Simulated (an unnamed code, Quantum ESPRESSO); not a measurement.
# 1T-TiSSe, 1 layer in a field-effect set-up, part 3 of 7

How rigid are the bands of 1T-TiSSe, 1 layer under field-effect doping?

Quantum ESPRESSO 7.5; plane-wave DFT, PBE, GBRV ultrasoft pseudopotentials; geometry by the unnamed code with PAW datasets.

So far. Step 3 (Ground state: neutral sheet, no gate): By band count these two levels touch or overlap: there is no gap, and they are no band edges. Step 3 (Ground state: neutral sheet, no gate): The run needed 20 iterations to bring the estimated error under 1e-07 Ry.

## 6. Band structure: neutral sheet, no gate

A bands run reads the converged density and follows the path given under K_POINTS.

Input file g0.bands.in:

```
&control
  prefix = 'g0.bands'
  outdir = './out'
  pseudo_dir = './pseudo'
  calculation = 'bands'
  tefield = .true.
  dipfield = .true.
/
&system
  ibrav = 0
  nat = 3
  ntyp = 3
  ecutwfc = 40
  ecutrho = 200
  occupations = 'smearing'
  smearing = 'fd'
  degauss = 0.004
  edir = 3
  emaxpos = 0.217659
  eopreg = 0.01
  eamp = 0.0
  nbnd = 18
/
&electrons
  conv_thr = 1e-07
  mixing_beta = 0.4
  electron_maxstep = 120
  mixing_mode = 'local-TF'
/
ATOMIC_SPECIES
  Se  78.9710  se_pbe_v1.uspp.F.UPF
  Ti  47.8670  ti_pbe_v1.4.uspp.F.UPF
  S   32.0600  s_pbe_v1.4.uspp.F.UPF
CELL_PARAMETERS angstrom
  3.47705468237144 -0.00000000000000 0.00000000000000
  -1.73852734118572 3.01121768528130 -0.00000000000000
  0.00000000000000 -0.00000000000000 25.25481145020000
ATOMIC_POSITIONS crystal
  Se  0.666666666667 0.333333333333 0.441045863141
  Ti  0.000000000000 -0.000000000000 0.505372885643
  S   0.333333333333 0.666666666667 0.558298424616
K_POINTS crystal_b
4
  0.0000000000 0.0000000000 0.0000000000 14
  0.5000000000 0.0000000000 0.0000000000 14
  0.3333333333 0.3333333333 0.0000000000 14
  0.0000000000 0.0000000000 0.0000000000 1
```

Launch:

```sh
$ cp -r out/g0.save out/g0.bands.save
$ cp out/g0.xml out/g0.bands.xml
$ OMP_NUM_THREADS=1 mpirun -n 4 pw.x -nk 4 -in g0.bands.in > g0.bands.out
```

The program printed:

```text
[banner, memory and clock lines left out]
Program PWSCF v.7.5 starts

          URL

     Presently no symmetry can be used with electric field

     Atomic positions and unit cell read from directory:
     ./out/g0.bands.save/

     G-vector sticks info

     bravais-lattice index     =            0
     lattice parameter (alat)  =       6.5707  a.u.
     unit-cell volume          =    1784.4090 (a.u.)^3
     number of atoms/cell      =            3
     number of atomic types    =            3
     number of electrons       =        24.00
     number of Kohn-Sham states=           18
     kinetic-energy cutoff     =      40.0000  Ry
     charge density cutoff     =     200.0000  Ry
     Exchange-correlation=  SLA  PW   PBX  PBC
                           (   1   4   3   4   0   0   0)

     celldm(1)=   6.570681  celldm(2)=   0.000000  celldm(3)=   0.000000
     celldm(4)=   0.000000  celldm(5)=   0.000000  celldm(6)=   0.000000

     crystal axes: (cart. coord. in units of alat)
               a(1) = (   1.000000  -0.000000   0.000000 )
               a(2) = (  -0.500000   0.866025  -0.000000 )
               a(3) = (   0.000000  -0.000000   7.263277 )

     reciprocal axes: (cart. coord. in units 2 pi/alat)
               b(1) = (  1.000000  0.577350  0.000000 )
               b(2) = (  0.000000  1.154701  0.000000 )
               b(3) = (  0.000000  0.000000  0.137679 )

     PseudoPot. # 1 for Se read from file:
     ./pseudo/se_pbe_v1.uspp.F.UPF
     Pseudo is Ultrasoft + core correction, Zval =  6.0
     Generated by new atomic code, or converted to UPF format
     Using radial grid of  877 points,  6 beta functions with:
                l(1) =   0
                l(2) =   0
                l(3) =   1
                l(4) =   1
                l(5) =   2
                l(6) =   2
     Q(r) pseudized with  8 coefficients,  rinner =    1.300   1.300   1.300
                                                       1.300   1.300

     PseudoPot. # 2 for Ti read from file:
     ./pseudo/ti_pbe_v1.4.uspp.F.UPF
     Pseudo is Ultrasoft + core correction, Zval = 12.0
     Generated by new atomic code, or converted to UPF format
     Using radial grid of  851 points,  6 beta functions with:
                l(1) =   0
                l(2) =   0
                l(3) =   1
                l(4) =   1
                l(5) =   2
                l(6) =   2
     Q(r) pseudized with  6 coefficients,  rinner =    1.000   1.000   1.000
                                                       1.000   1.000

     PseudoPot. # 3 for S  read from file:
     ./pseudo/s_pbe_v1.4.uspp.F.UPF
     Pseudo is Ultrasoft + core correction, Zval =  6.0
     Generated by new atomic code, or converted to UPF format
     Using radial grid of  907 points,  6 beta functions with:
                l(1) =   0
                l(2) =   0
                l(3) =   1
                l(4) =   1
                l(5) =   2
                l(6) =   2
     Q(r) pseudized with  8 coefficients,  rinner =    1.300   1.300   1.300
                                                       1.300   1.300

     atomic species   valence    mass     pseudopotential
     Se                6.00    78.97100     Se( 1.00)
     Ti               12.00    47.86700     Ti( 1.00)
     S                 6.00    32.06000     S ( 1.00)

     No symmetry found

   Cartesian axes

     site n.     atom                  positions (alat units)
         1        Se     tau(   1) = (   0.5000000   0.2886751   3.2034383  )
         2        Ti     tau(   2) = (   0.0000000  -0.0000000   3.6706633  )
         3        S      tau(   3) = (  -0.0000000   0.5773503   4.0550761  )

     number of k points=    43  Fermi-Dirac smearing, width (Ry)=  0.0040
                       cart. coord. in units 2pi/alat
        k(    1) = (   0.0000000   0.0000000   0.0000000), wk =   0.0465116
        k(    2) = (   0.0357143   0.0206197   0.0000000), wk =   0.0465116
        k(    3) = (   0.0714286   0.0412393   0.0000000), wk =   0.0465116
        k(    4) = (   0.1071429   0.0618590   0.0000000), wk =   0.0465116
        k(    5) = (   0.1428571   0.0824786   0.0000000), wk =   0.0465116
        k(    6) = (   0.1785714   0.1030983   0.0000000), wk =   0.0465116
        k(    7) = (   0.2142857   0.1237179   0.0000000), wk =   0.0465116
        k(    8) = (   0.2500000   0.1443376   0.0000000), wk =   0.0465116
        k(    9) = (   0.2857143   0.1649572   0.0000000), wk =   0.0465116
        k(   10) = (   0.3214286   0.1855769   0.0000000), wk =   0.0465116
        k(   11) = (   0.3571429   0.2061965   0.0000000), wk =   0.0465116
        k(   12) = (   0.3928571   0.2268162   0.0000000), wk =   0.0465116
        k(   13) = (   0.4285714   0.2474358   0.0000000), wk =   0.0465116
        k(   14) = (   0.4642857   0.2680555   0.0000000), wk =   0.0465116
        k(   15) = (   0.5000000   0.2886751   0.0000000), wk =   0.0465116
        k(   16) = (   0.4880952   0.3092948   0.0000000), wk =   0.0465116
        k(   17) = (   0.4761905   0.3299144   0.0000000), wk =   0.0465116
        k(   18) = (   0.4642857   0.3505341   0.0000000), wk =   0.0465116
        k(   19) = (   0.4523810   0.3711537   0.0000000), wk =   0.0465116
        k(   20) = (   0.4404762   0.3917734   0.0000000), wk =   0.0465116
        k(   21) = (   0.4285714   0.4123930   0.0000000), wk =   0.0465116
        k(   22) = (   0.4166667   0.4330127   0.0000000), wk =   0.0465116
        k(   23) = (   0.4047619   0.4536324   0.0000000), wk =   0.0465116
        k(   24) = (   0.3928571   0.4742520   0.0000000), wk =   0.0465116
        k(   25) = (   0.3809524   0.4948717   0.0000000), wk =   0.0465116
        k(   26) = (   0.3690476   0.5154913   0.0000000), wk =   0.0465116
        k(   27) = (   0.3571429   0.5361110   0.0000000), wk =   0.0465116
        k(   28) = (   0.3452381   0.5567306   0.0000000), wk =   0.0465116
        k(   29) = (   0.3333333   0.5773503   0.0000000), wk =   0.0465116
        k(   30) = (   0.3095238   0.5361110   0.0000000), wk =   0.0465116
        k(   31) = (   0.2857143   0.4948717   0.0000000), wk =   0.0465116
        k(   32) = (   0.2619048   0.4536324   0.0000000), wk =   0.0465116
        k(   33) = (   0.2380952   0.4123930   0.0000000), wk =   0.0465116
        k(   34) = (   0.2142857   0.3711537   0.0000000), wk =   0.0465116
        k(   35) = (   0.1904762   0.3299144   0.0000000), wk =   0.0465116
        k(   36) = (   0.1666667   0.2886751   0.0000000), wk =   0.0465116
        k(   37) = (   0.1428571   0.2474358   0.0000000), wk =   0.0465116
        k(   38) = (   0.1190476   0.2061965   0.0000000), wk =   0.0465116
[...]
0.9034   3.4625

          k = 0.3214 0.1856 0.0000 (  7602 PWs)   bands (ev):

   -60.0695 -36.3520 -36.2936 -36.2821 -15.1142 -14.6403  -6.7264  -6.1604
    -5.5936  -5.0322  -3.8447  -3.4654  -2.1921  -0.9593  -0.7598   0.6581
     0.9306   3.5885

          k = 0.3571 0.2062 0.0000 (  7602 PWs)   bands (ev):

   -60.0686 -36.3619 -36.2959 -36.2800 -14.9667 -14.5881  -6.9653  -6.2905
    -5.5074  -5.0538  -4.0210  -3.5017  -2.2456  -0.9739  -0.7217   0.8419
     0.9619   3.5693

          k = 0.3929 0.2268 0.0000 (  7588 PWs)   bands (ev):

   -60.0679 -36.3701 -36.2978 -36.2783 -14.8390 -14.5410  -7.2033  -6.3956
    -5.3837  -5.0772  -4.1733  -3.5214  -2.2881  -0.9906  -0.6939   0.9911
     1.0124   3.5115

          k = 0.4286 0.2474 0.0000 (  7586 PWs)   bands (ev):

   -60.0673 -36.3763 -36.2992 -36.2771 -14.7418 -14.5012  -7.4005  -6.4595
    -5.2854  -5.0978  -4.2810  -3.5305  -2.3201  -1.0050  -0.6780   1.0142
     1.1481   3.4902

          k = 0.4643 0.2681 0.0000 (  7582 PWs)   bands (ev):

   -60.0670 -36.3801 -36.3001 -36.2763 -14.6825 -14.4728  -7.5288  -6.4924
    -5.2299  -5.1118  -4.3383  -3.5340  -2.3405  -1.0143  -0.6714   1.0288
     1.2341   3.5268

          k = 0.5000 0.2887 0.0000 (  7590 PWs)   bands (ev):

   -60.0669 -36.3814 -36.3004 -36.2760 -14.6628 -14.4622  -7.5732  -6.5024
    -5.2133  -5.1167  -4.3549  -3.5348  -2.3476  -1.0175  -0.6699   1.0338
     1.2633   3.5899

          k = 0.4881 0.3093 0.0000 (  7598 PWs)   bands (ev):

   -60.0669 -36.3813 -36.3008 -36.2760 -14.6610 -14.4611  -7.5671  -6.5015
    -5.2141  -5.1206  -4.3545  -3.5781  -2.3175  -1.0162  -0.6728   1.0112
     1.2612   3.6210

          k = 0.4762 0.3299 0.0000 (  7578 PWs)   bands (ev):

   -60.0668 -36.3807 -36.3019 -36.2759 -14.6555 -14.4580  -7.5486  -6.4990
    -5.2189  -5.1296  -4.3542  -3.6950  -2.2393  -1.0122  -0.6814   0.9486
     1.2549   3.7017

          k = 0.4643 0.3505 0.0000 (  7590 PWs)   bands (ev):

   -60.0668 -36.3797 -36.3037 -36.2757 -14.6467 -14.4529  -7.5180  -6.4952
    -5.2342  -5.1360  -4.3565  -3.8589  -2.1358  -1.0052  -0.6955   0.8588
     1.2437   3.8001

          k = 0.4524 0.3712 0.0000 (  7596 PWs)   bands (ev):

   -60.0667 -36.3784 -36.3062 -36.2756 -14.6349 -14.4457  -7.4754  -6.4904
    -5.2651  -5.1342  -4.3651  -4.0463  -2.0241  -0.9952  -0.7147   0.7563
     1.2271   3.9100

          k = 0.4405 0.3918 0.0000 (  7600 PWs)   bands (ev):

   -60.0666 -36.3767 -36.3093 -36.2753 -14.6207 -14.4367  -7.4212  -6.4852
    -5.3108  -5.1262  -4.3871  -4.2347  -1.9137  -0.9826  -0.7383   0.6537
     1.2042   4.0330

          k = 0.4286 0.4124 0.0000 (  7588 PWs)   bands (ev):

   -60.0665 -36.3747 -36.3129 -36.2751 -14.6050 -14.4259  -7.3558  -6.4804
    -5.3709  -5.1169  -4.4644  -4.3675  -1.8088  -0.9689  -0.7650   0.5604
     1.1745   4.1627

          k = 0.4167 0.4330 0.0000 (  7604 PWs)   bands (ev):

   -60.0663 -36.3724 -36.3170 -36.2748 -14.5884 -14.4134  -7.2798  -6.4765
    -5.4501  -5.1112  -4.6056  -4.4190  -1.7107  -0.9569  -0.7926   0.4834
     1.1375   4.2911

          k = 0.4048 0.4536 0.0000 (  7604 PWs)   bands (ev):

   -60.0662 -36.3698 -36.3214 -36.2745 -14.5719 -14.3998  -7.1940  -6.4741
    -5.5550  -5.1128  -4.7169  -4.4654  -1.6200  -0.9512  -0.8173   0.4270
     1.0930   4.4105

          k = 0.3929 0.4743 0.0000 (  7600 PWs)   bands (ev):

   -60.0661 -36.3669 -36.3260 -36.2743 -14.5563 -14.3854  -7.0992  -6.4736
    -5.6877  -5.1208  -4.7808  -4.5162  -1.5371  -0.9566  -0.8353   0.3936
     1.0416   4.5142

          k = 0.3810 0.4949 0.0000 (  7598 PWs)   bands (ev):

   -60.0660 -36.3637 -36.3308 -36.2740 -14.5423 -14.3711  -6.9971  -6.4748
    -5.8403  -5.1285  -4.8081  -4.5693  -1.4630  -0.9725  -0.8462   0.3834
     0.9846   4.5975

          k = 0.3690 0.5155 0.0000 (  7586 PWs)   bands (ev):

   -60.0659 -36.3604 -36.3355 -36.2738 -14.5306 -14.3579  -6.8901  -6.4768
    -5.9996  -5.1301  -4.8165  -4.6195  -1.4006  -0.9921  -0.8542   0.3936
     0.9247   4.6574

          k = 0.3571 0.5361 0.0000 (  7598 PWs)   bands (ev):

   -60.0658 -36.3570 -36.3401 -36.2736 -14.5216 -14.3469  -6.7840  -6.4768
    -6.1522  -5.1256  -4.8192  -4.6604  -1.3538  -1.0077  -0.8619   0.4179
     0.8672   4.6935

          k = 0.3452 0.5567 0.0000 (  7610 PWs)   bands (ev):

   -60.0657 -36.3535 -36.3442 -36.2735 -14.5159 -14.3395  -6.6944  -6.4659
    -6.2839  -5.1191  -4.8222  -4.6860  -1.3264  -1.0151  -0.8687   0.4450
     0.8216   4.7095

          k = 0.3333 0.5774 0.0000 (  7620 PWs)   bands (ev):

   -60.0657 -36.3514 -36.3466 -36.2734 -14.5139 -14.3367  -6.6576  -6.4421
    -6.3558  -5.1160  -4.8237  -4.6945  -1.3182  -1.0162  -0.8716   0.4578
     0.8031   4.7130

          k = 0.3095 0.5361 0.0000 (  7606 PWs)   bands (ev):

   -60.0658 -36.3562 -36.3407 -36.2736 -14.5233 -14.3491  -6.7446  -6.4922
    -6.1703  -5.1247  -4.8292  -4.6529  -1.3390  -1.0223  -0.8602   0.4086
     0.8709   4.7117

          k = 0.2857 0.4949 0.0000 (  7611 PWs)   bands (ev):

   -60.0661 -36.3604 -36.3327 -36.2742 -14.5567 -14.3863  -6.8336  -6.5055
    -5.9209  -5.1255  -4.8724  -4.5244  -1.3839  -1.0357  -0.8458   0.3252
     0.9947   4.7078

          k = 0.2619 0.4536 0.0000 (  7629 PWs)   bands (ev):

   -60.0666 -36.3618 -36.3246 -36.2753 -14.6259 -14.4403  -6.8400  -6.4898
    -5.6912  -5.1404  -4.8910  -4.3427  -1.4492  -1.0385  -0.8408   0.2604
     1.0879   4.6131

          k = 0.2381 0.4124 0.0000 (  7635 PWs)   bands (ev):

   -60.0673 -36.3600 -36.3169 -36.2769 -14.7394 -14.4992  -6.7675  -6.4318
    -5.4961  -5.2598  -4.7712  -4.1343  -1.5318  -1.0447  -0.8190   0.2189
     1.1077   4.4519

          k = 0.2143 0.3712 0.0000 (  7633 PWs)   bands (ev):

   -60.0681 -36.3551 -36.3095 -36.2789 -14.8913 -14.5597  -6.6511  -6.3071
    -5.4364  -5.3183  -4.5684  -3.9167  -1.6137  -1.0775  -0.7630   0.1998
     1.0420   4.2639

          k = 0.1905 0.3299 0.0000 (  7609 PWs)   bands (ev):

   -60.0692 -36.3473 -36.3028 -36.2813 -15.0674 -14.6231  -6.5238  -6.1436
    -5.5645  -5.1586  -4.3368  -3.7076  -1.6743  -1.1272  -0.7050   0.2162
     0.9065   3.9638

          k = 0.1667 0.2887 0.0000 (  7635 PWs)   bands (ev):

   -60.0703 -36.3373 -36.2967 -36.2839 -15.2533 -14.6888  -6.3851  -6.1315
    -5.4746  -4.9944  -4.0925  -3.5281  -1.7038  -1.1742  -0.6866   0.2900
     0.7344   3.5770

          k = 0.1429 0.2474 0.0000 (  7623 PWs)   bands (ev):

   -60.0716 -36.3257 -36.2916 -36.2864 -15.4369 -14.7544  -6.3067  -6.2006
    -5.2383  -4.7657  -3.8360  -3.3992  -1.7091  -1.2030  -0.7242   0.4241
     0.5684   3.2270

          k = 0.1190 0.2062 0.0000 (  7621 PWs)   bands (ev):

   -60.0727 -36.3136 -36.2900 -36.2862 -15.6078 -14.8170  -6.4807  -6.0188
    -5.1041  -4.3783  -3.5839  -3.3189  -1.7079  -1.2168  -0.8052   0.4529
     0.6007   2.9234

          k = 0.0952 0.1650 0.0000 (  7679 PWs)   bands (ev):

   -60.0739 -36.3019 -36.2921 -36.2828 -15.7579 -14.8734  -6.6508  -5.8034
    -5.0649  -3.8983  -3.4620  -3.1593  -1.7119  -1.2567  -0.9092   0.4513
     0.7785   2.6679

          k = 0.0714 0.1237 0.0000 (  7689 PWs)   bands (ev):

   -60.0748 -36.2948 -36.2911 -36.2800 -15.8808 -14.9206  -6.7929  -5.5739
    -5.0655  -3.6223  -3.2881  -2.8771  -1.7234  -1.3663  -1.0277   0.5835
     0.9347   2.4607

          k = 0.0476 0.0825 0.0000 (  7679 PWs)   bands (ev):

   -60.0755 -36.2961 -36.2833 -36.2780 -15.9718 -14.9561  -6.8989  -5.3505
    -5.0791  -3.7305  -2.8064  -2.5766  -1.7487  -1.5410  -1.1674   0.8107
     1.0498   2.3032

          k = 0.0238 0.0412 0.0000 (  7709 PWs)   bands (ev):

   -60.0760 -36.2971 -36.2781 -36.2768 -16.0277 -14.9782  -6.9641  -5.1707
    -5.0921  -3.8615  -2.3578  -2.2861  -1.8169  -1.7577  -1.3119   1.0374
     1.1161   2.2013

          k = 0.0000 0.0000 0.0000 (  7729 PWs)   bands (ev):

   -60.0761 -36.2975 -36.2764 -36.2764 -16.0465 -14.9857  -6.9861  -5.0971
    -5.0971  -3.9205  -2.0511  -2.0511  -1.9684  -1.9684  -1.3812   1.1369
     1.1369   2.1654

     XML data file, pseudopotentials, collected wavefunctions

[key lines of the parts left out:]
Dipole field         -0.0001 Ry au,
```

This step gave:

- valence top, on the run's zero: -2.051 eV

Band numbers count within the set of bands kept for display. Electronic bands along the path, in eV, zero at the Fermi level; # counts the bands kept:

```
  point     #3     #4     #5     #6    #7    #8    #9   #10
      Γ  -2.71  -1.53   0.34   0.34  0.42  0.42  1.01  3.53
halfway  -2.74  -2.62  -1.14  -0.93  0.34  1.42  1.55  2.74
      M  -2.82  -2.73  -1.96  -1.14  0.04  1.37  1.72  3.42
halfway  -3.06  -2.72  -2.22  -2.03  0.68  1.43  1.60  2.87
      K  -3.97  -2.73  -2.43  -2.30  1.07  1.37  1.52  2.85
halfway  -3.08  -2.60  -1.70  -1.14  0.69  1.22  1.70  2.68
      Γ  -2.71  -1.53   0.34   0.34  0.42  0.42  1.01  3.53
```

By band count these two levels touch or overlap: there is no gap, and they are no band edges.

(Part 3 of 7 ends here.)

[Logs are printed without paths, hosts, clocks, repeated set-up lines and the standing remarks that a program may print on its own settings, such as how far it seeks lower states.]

[Hosts, paths, dates, database ids (printed as entryN), source tags and the programs' standing remarks are cut or masked in the printed files.]

[Maps of the electrostatic potential energy from the unnamed code leave out the sawtooth potential of an applied field or a dipole correction, so their vacuum need not be flat; planar profiles and work functions include it.]
